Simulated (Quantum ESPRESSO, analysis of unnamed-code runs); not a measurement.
# ΔSCF for V_B in BN (P6_3/mmc) (Quantum ESPRESSO), part 2 of 2

Aim: an excitation within one spin channel of V_B in BN (P6_3/mmc) at charge −1. Model: a cell of 128 host atoms with 1 B taken out.

Quantum ESPRESSO 7.5; Quantum ESPRESSO plane-wave DFT, PBEsol, GBRV 1.5 PBEsol potentials; Delta-SCF excited state of a defect supercell.

So far: Starting point; Relaxation of the ground state.

### 3. Relaxation with one electron moved

Level of this step: Quantum ESPRESSO plane-wave DFT, PBEsol, GBRV 1.5 PBEsol potentials; Delta-SCF by typed occupations, relaxation of all atoms (Quantum ESPRESSO).

With occupations typed band by band, the forces are those of the excited state. The program orders bands by energy in each iteration, so the occupations follow the order, not the orbital.

One spin-down electron is taken from band 254 and put into bands 255 to 256, in equal parts; the levels lie 1.77 eV apart.

Input file pw.in:

```
&CONTROL
  calculation = 'relax'
  prefix = 'pwscf'
  outdir = './tmp'
  pseudo_dir = './pseudo'
  tprnfor = .true.
  disk_io = 'low'
  nstep = 90
  forc_conv_thr = 0.00047
  etot_conv_thr = 0.0001
/
&SYSTEM
  ibrav = 0
  nat = 127
  ntyp = 2
  ecutwfc = 45
  ecutrho = 360
  nbnd = 264
  occupations = 'from_input'
  nspin = 2
  starting_magnetization(1) = 0.1667
  starting_magnetization(2) = 0.1
  tot_charge = -1
  nosym = .true.
/
&ELECTRONS
  conv_thr = 1d-07
  electron_maxstep = 140
  mixing_beta = 0.25
  startingpot = 'file'
  startingwfc = 'file'
/
&IONS
  ion_dynamics = 'bfgs'
/
ATOMIC_SPECIES
B     10.8100 b_pbesol_v1.4.uspp.F.UPF
N     14.0070 n_pbesol_v1.2.uspp.F.UPF
CELL_PARAMETERS angstrom
  10.0160000000    0.0000000000    0.0000000000
  -5.0080000000    8.6741120000    0.0000000000
   0.0000000000    0.0000000000   13.3220000000
ATOMIC_POSITIONS crystal
B      0.0831851848    0.1668522789    0.1263120273
B      0.1661880264    0.0833705190    0.3750609904
[... 39 atom lines left out ...]
B      0.4167443048    0.3353582165    0.3749869240
[... 1 atom line left out ...]
N      0.3285369168    0.4081181545    0.3746487260
[... 6 atom lines left out ...]
N      0.3285578510    0.6707855927    0.3750818619
[... 29 atom lines left out ...]
B      0.6640092370    0.5826256655    0.3749608437
[... 1 atom line left out ...]
N      0.5912519676    0.6708240637    0.3750883869
[... 5 atom lines left out ...]
B      0.6640577777    0.8318138024    0.3747973160
[... 37 atom lines left out ...]
N      0.8332999384    0.9163495422    0.8748081688
K_POINTS gamma
OCCUPATIONS
1 1 1 1 1 1 1 1 1 1
1 1 1 1 1 1 1 1 1 1
1 1 1 1 1 1 1 1 1 1
1 1 1 1 1 1 1 1 1 1
1 1 1 1 1 1 1 1 1 1
1 1 1 1 1 1 1 1 1 1
1 1 1 1 1 1 1 1 1 1
1 1 1 1 1 1 1 1 1 1
1 1 1 1 1 1 1 1 1 1
1 1 1 1 1 1 1 1 1 1
1 1 1 1 1 1 1 1 1 1
1 1 1 1 1 1 1 1 1 1
1 1 1 1 1 1 1 1 1 1
1 1 1 1 1 1 1 1 1 1
1 1 1 1 1 1 1 1 1 1
1 1 1 1 1 1 1 1 1 1
1 1 1 1 1 1 1 1 1 1
1 1 1 1 1 1 1 1 1 1
1 1 1 1 1 1 1 1 1 1
1 1 1 1 1 1 1 1 1 1
1 1 1 1 1 1 1 1 1 1
1 1 1 1 1 1 1 1 1 1
1 1 1 1 1 1 1 1 1 1
1 1 1 1 1 1 1 1 1 1
1 1 1 1 1 1 1 1 1 1
1 1 1 1 1 1 0 0 0 0
0 0 0 0

1 1 1 1 1 1 1 1 1 1
1 1 1 1 1 1 1 1 1 1
1 1 1 1 1 1 1 1 1 1
1 1 1 1 1 1 1 1 1 1
1 1 1 1 1 1 1 1 1 1
1 1 1 1 1 1 1 1 1 1
1 1 1 1 1 1 1 1 1 1
1 1 1 1 1 1 1 1 1 1
1 1 1 1 1 1 1 1 1 1
1 1 1 1 1 1 1 1 1 1
1 1 1 1 1 1 1 1 1 1
1 1 1 1 1 1 1 1 1 1
1 1 1 1 1 1 1 1 1 1
1 1 1 1 1 1 1 1 1 1
1 1 1 1 1 1 1 1 1 1
1 1 1 1 1 1 1 1 1 1
1 1 1 1 1 1 1 1 1 1
1 1 1 1 1 1 1 1 1 1
1 1 1 1 1 1 1 1 1 1
1 1 1 1 1 1 1 1 1 1
1 1 1 1 1 1 1 1 1 1
1 1 1 1 1 1 1 1 1 1
1 1 1 1 1 1 1 1 1 1
1 1 1 1 1 1 1 1 1 1
1 1 1 1 1 1 1 1 1 1
1 1 1 0 0.5 0.5 0 0 0 0
0 0 0 0
```

Command:

```console
$ OMP_NUM_THREADS=1 mpirun -n 4 pw.x -in pw.in > pw.out
```

The log of the run:

```text
[shortened: banners, details of potentials and solvers, and blank lines are left out]
[banner, memory and clock lines left out]
     gamma-point specific algorithms are used
     one sub-group per band group will be used
     bravais-lattice index     =            0
     lattice parameter (alat)  =      18.9275  a.u.
     unit-cell volume          =    7810.6175 (a.u.)^3
     number of atoms/cell      =          127
     number of atomic types    =            2
     number of electrons       =       510.00
     number of Kohn-Sham states=          264
     kinetic-energy cutoff     =      45.0000  Ry
     charge density cutoff     =     360.0000  Ry
     scf convergence threshold =      1.0E-07
     mixing beta               =       0.2500
     number of iterations used =            8  plain     mixing
     energy convergence thresh.=      1.0E-04
     force convergence thresh. =      4.7E-04
     Exchange-correlation= SLA  PW   PSX  PSC
                           (   1   4  10   8   0   0   0)
     nstep                     =           90
     crystal axes: (cart. coord. in units of alat)
               a(1) = (   1.000000   0.000000   0.000000 )
               a(2) = (  -0.500000   0.866026   0.000000 )
               a(3) = (   0.000000   0.000000   1.330072 )
     PseudoPot. # 1 for B  read from file:
     b_pbesol_v1.4.uspp.F.UPF
     Pseudo is Ultrasoft + core correction, Zval =  3.0
     PseudoPot. # 2 for N  read from file:
     n_pbesol_v1.2.uspp.F.UPF
     Pseudo is Ultrasoft + core correction, Zval =  5.0
     atomic species   valence    mass     pseudopotential
     B                 3.00    10.81000     B ( 1.00)
     N                 5.00    14.00700     N ( 1.00)
     Starting magnetic structure
     atomic species   magnetization
     B               0.167
     N               0.100
     No symmetry found
     site n.     atom                  positions (alat units)
         1        B      tau(   1) = (  -0.0002410   0.1444983   0.1680041  )
[...]
number of k points=     1
                       cart. coord. in units 2pi/alat
        k(    1) = (   0.0000000   0.0000000   0.0000000), wk =   1.0000000
     Dense  grid:   450410 G-vectors     FFT dimensions: ( 120, 120, 160)
     Smooth grid:   159309 G-vectors     FFT dimensions: (  81,  81, 108)
     Occupations read from input
      Spin-up
        1.0000   1.0000   1.0000   1.0000   1.0000   1.0000   1.0000   1.0000
[...]
Spin-down
        1.0000   1.0000   1.0000   1.0000   1.0000   1.0000   1.0000   1.0000
[...]
Generating pointlists ...
     new r_m :   0.0576 (alat units)  1.0900 (a.u.) for type    1
     new r_m :   0.0576 (alat units)  1.0900 (a.u.) for type    2
     The initial density is read from file :
     ./tmp/pwscf.save/charge-density
     Self-consistent Calculation
     iteration #  1     ecut=    45.00 Ry     beta= 0.25
     total energy              =   -1697.50492184 Ry
     estimated scf accuracy    <       0.07524850 Ry
     total magnetization       =     2.00 Bohr mag/cell
[...]
iteration # 10     ecut=    45.00 Ry     beta= 0.25
[...]
k = 0.0000 0.0000 0.0000 ( 19902 PWs)   bands (ev):
   -13.5253 -13.2147 -13.1924 -12.4881 -12.3634 -12.3602 -12.3600 -12.3530
[...]
k = 0.0000 0.0000 0.0000 ( 19902 PWs)   bands (ev):
   -13.5252 -13.2140 -13.1907 -12.4403 -12.3633 -12.3601 -12.3599 -12.3529
[...]
highest occupied, lowest unoccupied level (ev):     6.3733    5.4846
!    total energy              =   -1697.52366017 Ry
     estimated scf accuracy    <          6.8E-10 Ry
[...]
total magnetization       =     2.00 Bohr mag/cell
     absolute magnetization    =     2.27 Bohr mag/cell
     convergence has been achieved in  10 iterations
     Forces acting on atoms (cartesian axes, Ry/au):
     atom    1 type  1   force =     0.00002265    0.00003976    0.00012910
[...]
Total force =     0.002021     Total SCF correction =     0.000084
[...]
bfgs converged in  18 scf cycles and  17 bfgs steps
[...]
End of BFGS Geometry Optimization
     Final energy             =   -1697.5236601680 Ry
[...]
ATOMIC_POSITIONS (crystal)
B                0.0831677503        0.1668107785        0.1264929811
```

Relaxation path:

| step | energy less that of the first step (eV) |
| --- | --- |
| 0 | 0.0000 |
| 1 | -0.0489 |
| 2 | -0.0667 |
| 3 | -0.0700 |
| 4 | -0.0709 |
| 5 | -0.0712 |
| 6 | -0.0714 |
| 7 | -0.0717 |
| 8 | -0.0719 |
| 9 | -0.0721 |
| 10 | -0.0723 |
| 11 | -0.0725 |
| 12 | -0.0726 |
| 13 | -0.0727 |
| 14 | -0.0728 |
| 15 | -0.0730 |
| 16 | -0.0732 |
| 17 | -0.0734 |

The atoms that moved most (Å):

```
atom      dx      dy      dz  length
 N54   0.000   0.000  -0.037   0.037
 N50   0.000   0.000   0.032   0.032
 B84   0.001   0.000  -0.024   0.024
 B52   0.000   0.000  -0.024   0.024
 B49  -0.001   0.000   0.022   0.022
 B80   0.001   0.000   0.022   0.022
 B89   0.021  -0.005   0.003   0.021
 B81   0.006   0.020  -0.001   0.021
```

First to last step the energy falls by 0.073 eV; the largest move, 0.037 Å, is that of N54.

### 4. Single points along the line

The straight line between the two minima reduces the change of structure to one coordinate; points past both ends test how harmonic the wells are.

R(λ) = R₀ + λ (R₁ − R₀), centre of mass held: λ = 0 is the minimum of the ground state, λ = 1 that of the excited state. One of the runs, excited state at λ = 0:

pw.in, as its differences from that of step 3:

```diff
@@ -1,3 +1,3 @@
 &CONTROL
-  calculation = 'relax'
+  calculation = 'scf'
   prefix = 'pwscf'
@@ -7,5 +7,2 @@
   disk_io = 'low'
-  nstep = 90
-  forc_conv_thr = 0.00047
-  etot_conv_thr = 0.0001
 /
@@ -31,5 +28,2 @@
   startingwfc = 'file'
-/
-&IONS
-  ion_dynamics = 'bfgs'
 /
```

The log of the run:

```text
[shortened: banners, details of potentials and solvers, and blank lines are left out]
[banner, memory and clock lines left out]
     gamma-point specific algorithms are used
     one sub-group per band group will be used
     bravais-lattice index     =            0
     lattice parameter (alat)  =      18.9275  a.u.
     unit-cell volume          =    7810.6175 (a.u.)^3
     number of atoms/cell      =          127
     number of atomic types    =            2
     number of electrons       =       510.00
     number of Kohn-Sham states=          264
     kinetic-energy cutoff     =      45.0000  Ry
     charge density cutoff     =     360.0000  Ry
     scf convergence threshold =      1.0E-07
     mixing beta               =       0.2500
     number of iterations used =            8  plain     mixing
     Exchange-correlation= SLA  PW   PSX  PSC
                           (   1   4  10   8   0   0   0)
     crystal axes: (cart. coord. in units of alat)
[...]
total energy              =   -1697.09494920 Ry
     estimated scf accuracy    <       2.17209545 Ry
     total magnetization       =     2.00 Bohr mag/cell
[...]
iteration # 14     ecut=    45.00 Ry     beta= 0.25
[...]
k = 0.0000 0.0000 0.0000 ( 19902 PWs)   bands (ev):
   -13.5283 -13.2173 -13.1935 -12.4967 -12.3650 -12.3622 -12.3619 -12.3562
[...]
k = 0.0000 0.0000 0.0000 ( 19902 PWs)   bands (ev):
   -13.5281 -13.2167 -13.1919 -12.4491 -12.3647 -12.3620 -12.3618 -12.3560
[...]
highest occupied, lowest unoccupied level (ev):     6.4979    5.4834
!    total energy              =   -1697.51826458 Ry
     estimated scf accuracy    <       0.00000004 Ry
[...]
total magnetization       =     2.00 Bohr mag/cell
     absolute magnetization    =     2.27 Bohr mag/cell
     convergence has been achieved in  14 iterations
     Forces acting on atoms (cartesian axes, Ry/au):
     atom    1 type  1   force =     0.00052016   -0.00052902    0.00063588
[...]
Total force =     0.108373     Total SCF correction =     0.000253
```

Energies over each state's relaxed minimum (eV):

| λ | Q (amu½ Å) | excited state | ground state |
| --- | --- | --- | --- |
| -0.4 | -0.151 | 0.1449 | 0.0131 |
| 0 | 0.000 | 0.0734 | 0.0000 |
| 0.5 | 0.189 | 0.0180 | 0.0188 |
| 1 | 0.378 | 0.0000 | 0.0763 |
| 1.4 | 0.529 | 0.0122 | 0.1499 |

### 5. Configuration-coordinate diagram

Each curve is fitted by a parabola E = ½ Ω² Q² through its minimum; S = relaxation energy / ħΩ.

ΔQ = 0.378 amu½ Å, ΔR = 0.108 Å, modal mass 12.2 amu.

| state | ħΩ (meV) | relaxation energy (eV) | S | largest miss (meV) |
| --- | --- | --- | --- | --- |
| excited state | 65.7 | 0.073 | 1.12 | 0.4 |
| ground state | 66.9 | 0.076 | 1.14 | 0.9 |

### 6. Summary of results

* relaxed excitation energy (PBEsol): 1.74 eV
* vertical energy up: 1.81 eV
* vertical energy down: 1.66 eV
* ΔQ: 0.38 amu½ Å
* Huang–Rhys factor on the line (ground state): 1.1

What this shows: The relaxed excitation costs 1.74 eV, with vertical energies of 1.81 eV up and 1.66 eV down. From the minimum of the ground state to that of the excited state the largest moves are 0.03 to 0.04 Å, by 2 N atoms, 3.3 Å from the defect's centre. The vertical energy up is 0.04 eV above the difference of the two Kohn–Sham levels. Both levels gather near the centre or stand apart from the bands in the table of levels, so this is read as a transition between defect levels. The occupation is shared over close levels; a relaxation onto one of them, such as a Jahn–Teller distortion, wasn't tried, so ΔQ and S leave it out. No dipole was computed. Other multiplets of this configuration, such as singlets, are out of reach. Limits: one start from small random displacements, which can miss a deeper distorted minimum; one cell of 127 atoms at the zone centre, images 10.0 Å apart; that one point can miss the host's band edges, so a level near an edge may be bound by the sampling alone; PBEsol makes the gap too small and tends to spread out bound carriers.

[Logs are printed without paths, hosts, clocks, repeated set-up lines and the standing remarks that a program may print on its own settings, such as how far it seeks lower states.]

[Hosts, paths, dates, database ids (printed as entryN), source tags and the programs' standing remarks are cut or masked in the printed files.]
